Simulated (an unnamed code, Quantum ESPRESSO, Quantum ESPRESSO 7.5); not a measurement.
## Band line-up of the CdS/ZnSe(110) superlattice, 5 + 5 layers, a = 5.723 Å

Aim: valence and conduction offsets of the CdS/ZnSe(110) superlattice, 5 + 5 layers, a = 5.723 Å from the line-up of mean potentials.

Calculated with Quantum ESPRESSO 7.5; plane-wave DFT, LDA, GBRV ultrasoft pseudopotentials (cross-check by the unnamed code with PAW datasets).

Most raw output is cut from this account.

## 1. The structure

The cell holds 20 atoms: 5 Cd, 5 S, 5 Zn and 5 Se. Cell: a = 5.723 Å, b = 4.047 Å, c = 20.234 Å, α = 90.0°, β = 90.0°, γ = 90.0°. Regions: CdS, 10 atoms (5 Cd and 5 S); ZnSe, 10 atoms (5 Zn and 5 Se). The structure's axis is c.

## 2. The superlattice in the unnamed code, atoms held

The atoms stay on the ideal cubic sites, so that each half of the superlattice is the very crystal whose bulk edges are computed below.

input.yaml

```yaml
crystal:
  lattice:
    - [5.723, 0.0, 0.0]
    - [0.0, 4.0467721087, 0.0]
    - [0.0, 0.0, 20.2338605437]
  atoms:
    - { symbol: Cd, position: [0.0, 0.0, 0.0] }
    - { symbol: S, position: [0.25, 0.5, 0.0] }
    - { symbol: Cd, position: [0.5, 0.5, 0.1] }
    - { symbol: S, position: [0.75, 0.0, 0.1] }
    - { symbol: Cd, position: [0.0, 0.0, 0.2] }
    - { symbol: S, position: [0.25, 0.5, 0.2] }
    - { symbol: Cd, position: [0.5, 0.5, 0.3] }
    - { symbol: S, position: [0.75, 0.0, 0.3] }
    - { symbol: Cd, position: [0.0, 0.0, 0.4] }
    - { symbol: S, position: [0.25, 0.5, 0.4] }
    - { symbol: Zn, position: [0.5, 0.5, 0.5] }
    - { symbol: Se, position: [0.75, 0.0, 0.5] }
    - { symbol: Zn, position: [0.0, 0.0, 0.6] }
    - { symbol: Se, position: [0.25, 0.5, 0.6] }
    - { symbol: Zn, position: [0.5, 0.5, 0.7] }
    - { symbol: Se, position: [0.75, 0.0, 0.7] }
    - { symbol: Zn, position: [0.0, 0.0, 0.8] }
    - { symbol: Se, position: [0.25, 0.5, 0.8] }
    - { symbol: Zn, position: [0.5, 0.5, 0.9] }
    - { symbol: Se, position: [0.75, 0.0, 0.9] }
kpoints:
  mp_grid: { grid: [6, 8, 1] }
hamiltonian:
  xc: lda
scf:
  occupations: { method: fermi_dirac, width: 0.02 }
  convergence: { dr2_threshold: 1.0e-08 }
output:
  eigenvalues: true
  write_potential: true
  write_density: true
  volumetric_format: npy
checkpoint:
  write: relax.run
  compress: false
  write_wavefunctions: false
```

Command:

```
$ dft run input.yaml --threads 4 --pin off --max-ram 16384MiB --backend cpu --events-out ev --progress --plain --runs-dir out
```

Run time: 73 s. Hardware: 4 threads of Arm Neoverse V1, shared host; peak memory 2.3 GiB; 4.7 min of CPU time.

This step gave:

```
free energy         : -88096.9412 eV
Fermi energy        : 7.256 eV
gap by band count   : 0.9381 eV
symmetry operations : 4
```

## 3. Ground state of bulk CdS

Each bulk is run alone at the common lattice constant, to place its band edges against its own mean potential.

Level of this step: plane-wave DFT, LDA, GBRV ultrasoft pseudopotentials (Quantum ESPRESSO 7.5).

System of this step: CdS, zinc blende at a = 5.723 Å. Symmetry: F-43m, No. 216, cubic system. Conventional cell: a = 5.723 Å, b = 5.723 Å, c = 5.723 Å, α = 90.00°, β = 90.00°, γ = 90.00°. Nearest to Cd lie 4 S at 2.48 Å. Nearest to S lie 4 Cd at 2.48 Å. Farther neighbours and most contacts between anions are not listed.

a.in

```
&control
  prefix = 'a'
  outdir = './out'
  pseudo_dir = './pseudo'
  calculation = 'scf'
  tprnfor = .true.
/
&system
  ibrav = 0
  nat = 4
  ntyp = 2
  ecutwfc = 40
  ecutrho = 200
  occupations = 'smearing'
  smearing = 'fd'
  degauss = 0.002
/
&electrons
  conv_thr = 1e-07
  mixing_beta = 0.5
  electron_maxstep = 120
/
ATOMIC_SPECIES
  Cd  112.4140  cd_lda_v1.uspp.F.UPF
  S   32.0600  s_lda_v1.4.uspp.F.UPF
CELL_PARAMETERS angstrom
  5.72300000000000 0.00000000000000 0.00000000000000
  0.00000000000000 4.04677210873061 0.00000000000000
  0.00000000000000 0.00000000000000 4.04677210873061
ATOMIC_POSITIONS crystal
  Cd  0.000000000000 0.000000000000 0.000000000000
  S   0.250000000000 0.500000000000 0.000000000000
  Cd  0.500000000000 0.500000000000 0.500000000000
  S   0.750000000000 0.000000000000 0.500000000000
K_POINTS automatic
  6 8 8 0 0 0
```

Command:

```
$ OMP_NUM_THREADS=1 mpirun -n 4 pw.x -nk 4 -in a.in > a.out
```

Read from the output:

```
free energy  : -3774.1455 eV
Fermi energy : 6.608 eV
```

The run needed 8 iterations to bring the estimated error under 1e-07 Ry.

## 4. Bands along a path of bulk CdS

The density is frozen and the levels are solved along a path.

a.bands.in, as its differences from the input of step 3:

```diff
@@ -1,7 +1,6 @@
 &control
-  prefix = 'a'
+  prefix = 'a.bands'
   outdir = './out'
   pseudo_dir = './pseudo'
-  calculation = 'scf'
-  tprnfor = .true.
+  calculation = 'bands'
 /
@@ -16,2 +15,3 @@
   degauss = 0.002
+  nbnd = 26
 /
@@ -34,3 +34,9 @@
   S   0.750000000000 0.000000000000 0.500000000000
-K_POINTS automatic
-  6 8 8 0 0 0
+K_POINTS crystal_b
+6
+  0.0000000000 0.0000000000 0.0000000000 20
+  1.0000000000 0.0000000000 0.0000000000 1
+  0.0000000000 0.0000000000 0.0000000000 20
+  0.5000000000 0.0000000000 0.5000000000 1
+  0.0000000000 0.0000000000 0.0000000000 20
+  0.0000000000 0.5000000000 0.5000000000 1
```

Command:

```
$ cp -r out/a.save out/a.bands.save
$ cp out/a.xml out/a.bands.xml
$ OMP_NUM_THREADS=1 mpirun -n 4 pw.x -nk 4 -in a.bands.in > a.bands.out
```

Numbers from this step:

```
valence top, on the run's zero       : 6.117 eV
conduction bottom, on the run's zero : 7.063 eV
gap by band count                    : 0.9458 eV
```

Band numbers count within the set of bands kept for display; the cell holds two formula units, so the X point along 001 folds onto the zone centre. Electronic bands along the path, in eV, zero at the Fermi level, which the smearing puts inside the gap; v1 is the highest filled band, c1 the lowest empty one:

```
  point     v4     v3     v2     v1    c1    c2    c3    c4
      L  -1.36  -1.36  -1.36  -1.36  2.31  2.31  6.31  6.31
halfway  -2.74  -2.05  -0.95  -0.95  2.13  3.53  4.87  5.59
      Γ  -2.65  -0.49  -0.49  -0.49  0.45  2.71  3.70  5.78
halfway  -2.98  -2.97  -1.67  -1.67  2.96  4.07  4.73  4.97
      X  -2.65  -2.65  -2.65  -2.65  2.71  2.71  3.70  3.70
```

## 5. Potential by pp.x of bulk CdS

plot_num = 11 writes the bare and Hartree potential, whose mean serves as the common reference.

a.pot.in

```
&inputpp
  prefix = 'a'
  outdir = './out'
  filplot = 'a.pot.dat'
  plot_num = 11
/
```

Command:

```
$ OMP_NUM_THREADS=1 mpirun -n 4 pp.x -in a.pot.in > a.pot.out
```

Electrostatic potential energy of an electron; zero at the Fermi level, which the smearing puts inside the gap. The potential energy, planar mean by z:

z (Å), potential energy, planar mean (eV) and a bar from the least value:
```
     0.00      -7.97 
     0.11      -7.66 #
     0.22      -6.78 ####
     0.34      -5.47 ########
     0.45      -3.91 #############
     0.56      -2.31 ###################
     0.67      -0.89 #######################
     0.79       0.20 ###########################
     0.90       0.90 #############################
     1.01       1.15 ##############################
     1.12       0.90 #############################
     1.24       0.20 ###########################
     1.35      -0.89 #######################
     1.46      -2.31 ###################
     1.57      -3.91 #############
     1.69      -5.47 ########
     1.80      -6.78 ####
     1.91      -7.66 #
     2.02      -7.97 
     2.14      -7.66 #
     2.25      -6.78 ####
     2.36      -5.47 ########
     2.47      -3.91 #############
     2.59      -2.31 ###################
     2.70      -0.89 #######################
     2.81       0.20 ###########################
     2.92       0.90 #############################
     3.04       1.15 ##############################
     3.15       0.90 #############################
     3.26       0.20 ###########################
     3.37      -0.89 #######################
     3.48      -2.31 ###################
     3.60      -3.91 #############
     3.71      -5.47 ########
     3.82      -6.78 ####
     3.93      -7.66 #
```

## 6. Planar and running averages of bulk CdS

A running mean over one period damps the atomic wiggles and leaves the mean of this pseudopotential's potential.

a.avg.in

```
1
a.pot.dat
1.0
40
3
7.6472909743
```

Command:

```
$ OMP_NUM_THREADS=1 average.x < a.avg.in > a.avg.out
```

This step gave:

```
average.x's running mean over the crystal, on the run's own zero                  : 3.349 eV
mean potential by an exact Fourier window over the crystal, on the run's own zero : 3.349 eV
```

Electrostatic potential energy of an electron; zero at the Fermi level, which the smearing puts inside the gap; window 4.0468 Å. The potential energy, running mean stays at -3.26 eV for z from 0 to 3.95 Å.

## 7. SCF with pw.x of bulk ZnSe

System of this step: ZnSe, zinc blende at a = 5.723 Å. It takes space group F-43m (No. 216, cubic). Conventional cell: a = 5.723 Å, b = 5.723 Å, c = 5.723 Å, α = 90.00°, β = 90.00°, γ = 90.00°. Nearest to Zn lie 4 Se at 2.48 Å. Se has 4 Zn at 2.48 Å nearest. Farther neighbours and most contacts between anions are not listed.

b.in

```
&control
  prefix = 'b'
  outdir = './out'
  pseudo_dir = './pseudo'
  calculation = 'scf'
  tprnfor = .true.
/
&system
  ibrav = 0
  nat = 4
  ntyp = 2
  ecutwfc = 40
  ecutrho = 200
  occupations = 'smearing'
  smearing = 'fd'
  degauss = 0.002
/
&electrons
  conv_thr = 1e-07
  mixing_beta = 0.5
  electron_maxstep = 120
/
ATOMIC_SPECIES
  Zn  65.3800  zn_lda_v1.uspp.F.UPF
  Se  78.9710  se_lda_v1.uspp.F.UPF
CELL_PARAMETERS angstrom
  5.72300000000000 0.00000000000000 0.00000000000000
  0.00000000000000 4.04677210873061 0.00000000000000
  0.00000000000000 0.00000000000000 4.04677210873061
ATOMIC_POSITIONS crystal
  Zn  0.000000000000 0.000000000000 0.000000000000
  Se  0.250000000000 0.500000000000 0.000000000000
  Zn  0.500000000000 0.500000000000 0.500000000000
  Se  0.750000000000 0.000000000000 0.500000000000
K_POINTS automatic
  6 8 8 0 0 0
```

Command:

```
$ OMP_NUM_THREADS=1 mpirun -n 4 pw.x -nk 4 -in b.in > b.out
```

This step gave:

* free energy: -13728.7311 eV
* Fermi energy: 6.125 eV

## 8. Band structure of bulk ZnSe

b.bands.in, as its differences from the input of step 7:

```diff
@@ -1,7 +1,6 @@
 &control
-  prefix = 'b'
+  prefix = 'b.bands'
   outdir = './out'
   pseudo_dir = './pseudo'
-  calculation = 'scf'
-  tprnfor = .true.
+  calculation = 'bands'
 /
@@ -16,2 +15,3 @@
   degauss = 0.002
+  nbnd = 34
 /
@@ -34,3 +34,9 @@
   Se  0.750000000000 0.000000000000 0.500000000000
-K_POINTS automatic
-  6 8 8 0 0 0
+K_POINTS crystal_b
+6
+  0.0000000000 0.0000000000 0.0000000000 20
+  1.0000000000 0.0000000000 0.0000000000 1
+  0.0000000000 0.0000000000 0.0000000000 20
+  0.5000000000 0.0000000000 0.5000000000 1
+  0.0000000000 0.0000000000 0.0000000000 20
+  0.0000000000 0.5000000000 0.5000000000 1
```

Command:

```
$ cp -r out/b.save out/b.bands.save
$ cp out/b.xml out/b.bands.xml
$ OMP_NUM_THREADS=1 mpirun -n 4 pw.x -nk 4 -in b.bands.in > b.bands.out
```

Read from the output:

| Item | Value |
| --- | --- |
| valence top, on the run's zero | 5.651 eV |
| conduction bottom, on the run's zero | 6.560 eV |
| gap by band count | 0.9093 eV |

Band numbers count within the set of bands kept for display; the cell holds two formula units, so the X point along 001 folds onto the zone centre. The electronic bands at the labelled points (eV, zero at the Fermi level, which the smearing puts inside the gap; v1 is the highest filled band, c1 the lowest empty one):

```
  point     v4     v3     v2     v1    c1    c2    c3    c4
      L  -1.31  -1.31  -1.31  -1.31  1.82  1.82  5.82  5.82
halfway  -2.86  -2.01  -0.93  -0.93  2.00  3.11  4.92  5.84
      Γ  -2.58  -0.47  -0.47  -0.47  0.44  2.40  2.84  5.24
halfway  -3.16  -3.04  -1.68  -1.68  3.23  3.38  4.83  4.87
      X  -2.58  -2.58  -2.58  -2.58  2.40  2.40  2.84  2.84
```

## 9. Electrostatic potential of bulk ZnSe

b.pot.in

```
&inputpp
  prefix = 'b'
  outdir = './out'
  filplot = 'b.pot.dat'
  plot_num = 11
/
```

Command:

```
$ OMP_NUM_THREADS=1 mpirun -n 4 pp.x -in b.pot.in > b.pot.out
```

## 10. Planar and running averages of bulk ZnSe

b.avg.in

```
1
b.pot.dat
1.0
40
3
7.6472909743
```

Command:

```
$ OMP_NUM_THREADS=1 average.x < b.avg.in > b.avg.out
```

This step gave:

```
average.x's running mean over the crystal, on the run's own zero                  : 2.708 eV
mean potential by an exact Fourier window over the crystal, on the run's own zero : 2.708 eV
```

## 11. Ground state of the superlattice

The superlattice gives the step of the mean potential between the two crystals; (110) layers are neutral, so no field builds up.

System of this step: CdS/ZnSe(110) superlattice, 5 + 5 layers, a = 5.723 Å. The cell holds 20 atoms: 5 Cd, 5 S, 5 Zn and 5 Se. Its edges and angles: a = 5.723 Å, b = 4.047 Å, c = 20.234 Å, α = 90.0°, β = 90.0°, γ = 90.0°. Regions: CdS, 10 atoms (5 Cd and 5 S); ZnSe, 10 atoms (5 Zn and 5 Se). The structure's axis is c.

ab.in

```
&control
  prefix = 'ab'
  outdir = './out'
  pseudo_dir = './pseudo'
  calculation = 'scf'
  tprnfor = .true.
/
&system
  ibrav = 0
  nat = 20
  ntyp = 4
  ecutwfc = 40
  ecutrho = 200
  occupations = 'smearing'
  smearing = 'fd'
  degauss = 0.002
/
&electrons
  conv_thr = 1e-07
  mixing_beta = 0.5
  electron_maxstep = 120
/
ATOMIC_SPECIES
  Cd  112.4140  cd_lda_v1.uspp.F.UPF
  S   32.0600  s_lda_v1.4.uspp.F.UPF
  Zn  65.3800  zn_lda_v1.uspp.F.UPF
  Se  78.9710  se_lda_v1.uspp.F.UPF
CELL_PARAMETERS angstrom
  5.72300000000000 0.00000000000000 0.00000000000000
  0.00000000000000 4.04677210870000 0.00000000000000
  0.00000000000000 0.00000000000000 20.23386054370000
ATOMIC_POSITIONS crystal
  Cd  0.000000000000 0.000000000000 0.000000000000
  S   0.250000000000 0.500000000000 0.000000000000
  Cd  0.500000000000 0.500000000000 0.100000000000
  S   0.750000000000 0.000000000000 0.100000000000
  Cd  0.000000000000 0.000000000000 0.200000000000
  S   0.250000000000 0.500000000000 0.200000000000
  Cd  0.500000000000 0.500000000000 0.300000000000
  S   0.750000000000 0.000000000000 0.300000000000
  Cd  0.000000000000 0.000000000000 0.400000000000
  S   0.250000000000 0.500000000000 0.400000000000
  Zn  0.500000000000 0.500000000000 0.500000000000
  Se  0.750000000000 0.000000000000 0.500000000000
  Zn  0.000000000000 0.000000000000 0.600000000000
  Se  0.250000000000 0.500000000000 0.600000000000
  Zn  0.500000000000 0.500000000000 0.700000000000
  Se  0.750000000000 0.000000000000 0.700000000000
  Zn  0.000000000000 0.000000000000 0.800000000000
  Se  0.250000000000 0.500000000000 0.800000000000
  Zn  0.500000000000 0.500000000000 0.900000000000
  Se  0.750000000000 0.000000000000 0.900000000000
K_POINTS automatic
  6 8 1 0 0 0
```

Command:

```
$ OMP_NUM_THREADS=1 mpirun -n 4 pw.x -nk 2 -in ab.in > ab.out
```

Numbers from this step:

```
free energy  : -43756.9745 eV
Fermi energy : 6.370 eV
```

The run needed 29 iterations to bring the estimated error under 1e-07 Ry; the largest force on any atom, held or free, is 1.33 eV/Å.

## 12. Electrostatic potential of the superlattice

ab.pot.in

```
&inputpp
  prefix = 'ab'
  outdir = './out'
  filplot = 'ab.pot.dat'
  plot_num = 11
/
```

Command:

```
$ OMP_NUM_THREADS=1 mpirun -n 4 pp.x -in ab.pot.in > ab.pot.out
```

Electrostatic potential energy in the ca plane at fractional y = 0.000, with atoms of Cd and S and Se and Zn within 0.2 Å of it. With pseudopotentials it is smooth inside the atoms' cores, unlike the true potential.

Values in eV, 8 rows by 16 columns, each cell a mean:
```
 -5  -6 -24 -29  -5  -6 -21 -32  -7 -10 -15 -33  -5 -11 -12 -35
-41 -48  -3  -3 -35 -53  -3  -4 -34 -65  -3  -1 -27 -69  -5  -1
-30 -35   3   4 -25 -40   2   3 -25 -52   0   4 -19 -55  -2   4
  1   1   5   5   2   1   4   5   1  -1   4   5   2  -2   4   5
  4   4   5   5   4   4   5   5   4   4   5   5   4   4   5   5
  4   4   4   3   4   4   4   3   4   4   4   4   4   4   4   4
  3   3  -7  -9   3   4  -5 -10   2   4  -1  -7   3   4   0  -8
  1   2 -29 -36   0   3 -25 -39  -2   3 -19 -43  -1   3 -15 -45
```
Columns run along c (16.0 Å, from fractional 0.05 to 0.85 of the cell; values clipped at the 3rd and 97th percentile), rows up along a (5.7 Å). Atoms in or near the plane, at fractional coordinates: S at (0.10, 0.75), Cd at (0.20, 0.00), S at (0.30, 0.75), Cd at (0.40, 0.00), Se at (0.50, 0.75), Zn at (0.60, 0.00), Se at (0.70, 0.75), Zn at (0.80, 0.00).

## 13. Planar and running averages of the superlattice

ab.avg.in

```
1
ab.pot.dat
1.0
200
3
7.6472909743
```

Command:

```
$ OMP_NUM_THREADS=1 average.x < ab.avg.in > ab.avg.out
```

Numbers from this step:

```
average.x's running mean in the CdS layers, on the run's own zero                   : 3.142 eV
slope of the running mean in the CdS layers                                         : 7.85e-4 eV/Å
mean potential by an exact Fourier window in the CdS layers, on the run's own zero  : 3.142 eV
average.x's running mean in the ZnSe layers, on the run's own zero                  : 2.916 eV
slope of the running mean in the ZnSe layers                                        : -5.69e-4 eV/Å
mean potential by an exact Fourier window in the ZnSe layers, on the run's own zero : 2.917 eV
```

Electrostatic potential energy of an electron; zero at the Fermi level; window 4.0468 Å. Table of potential energy, running mean by z:

z (Å), potential energy, running mean (eV) and a bar from the least value:
```
      0.0      -3.29 ####################
      0.5      -3.21 #############################
      1.0      -3.23 ###########################
      1.5      -3.23 ###########################
      2.0      -3.23 ###########################
      2.5      -3.23 ###########################
      3.0      -3.23 ###########################
      3.5      -3.23 ###########################
      4.0      -3.23 ###########################
      4.5      -3.23 ###########################
      5.0      -3.23 ###########################
      5.5      -3.23 ###########################
      6.0      -3.23 ###########################
      6.5      -3.23 ###########################
      7.0      -3.23 ###########################
      7.5      -3.20 ##############################
      8.0      -3.27 #######################
      8.5      -3.36 ############
      9.0      -3.35 ##############
      9.5      -3.31 ##################
     10.0      -3.37 ############
     10.5      -3.47 #
     11.0      -3.46 ##
     11.5      -3.45 ###
     12.0      -3.45 ###
     12.5      -3.45 ###
     13.0      -3.45 ###
     13.5      -3.45 ##
     14.0      -3.45 ##
     14.5      -3.45 ##
     15.0      -3.45 ##
     15.5      -3.45 ###
     16.0      -3.45 ###
     16.5      -3.45 ###
     17.0      -3.46 ##
     17.5      -3.48 
     18.0      -3.44 ####
     18.5      -3.34 ###############
     19.0      -3.33 ################
     19.5      -3.36 ############
     20.0      -3.34 ###############
```

(Part 1 of 2 ends here.)

[Logs are printed without paths, hosts, clocks, repeated set-up lines and the standing remarks that a program may print on its own settings, such as how far it seeks lower states.]

[Hosts, paths, dates, database ids (printed as entryN), source tags and the programs' standing remarks are cut or masked in the printed files.]

[Maps of the electrostatic potential energy from the unnamed code leave out the sawtooth potential of an applied field or a dipole correction, so their vacuum need not be flat; planar profiles and work functions include it.]
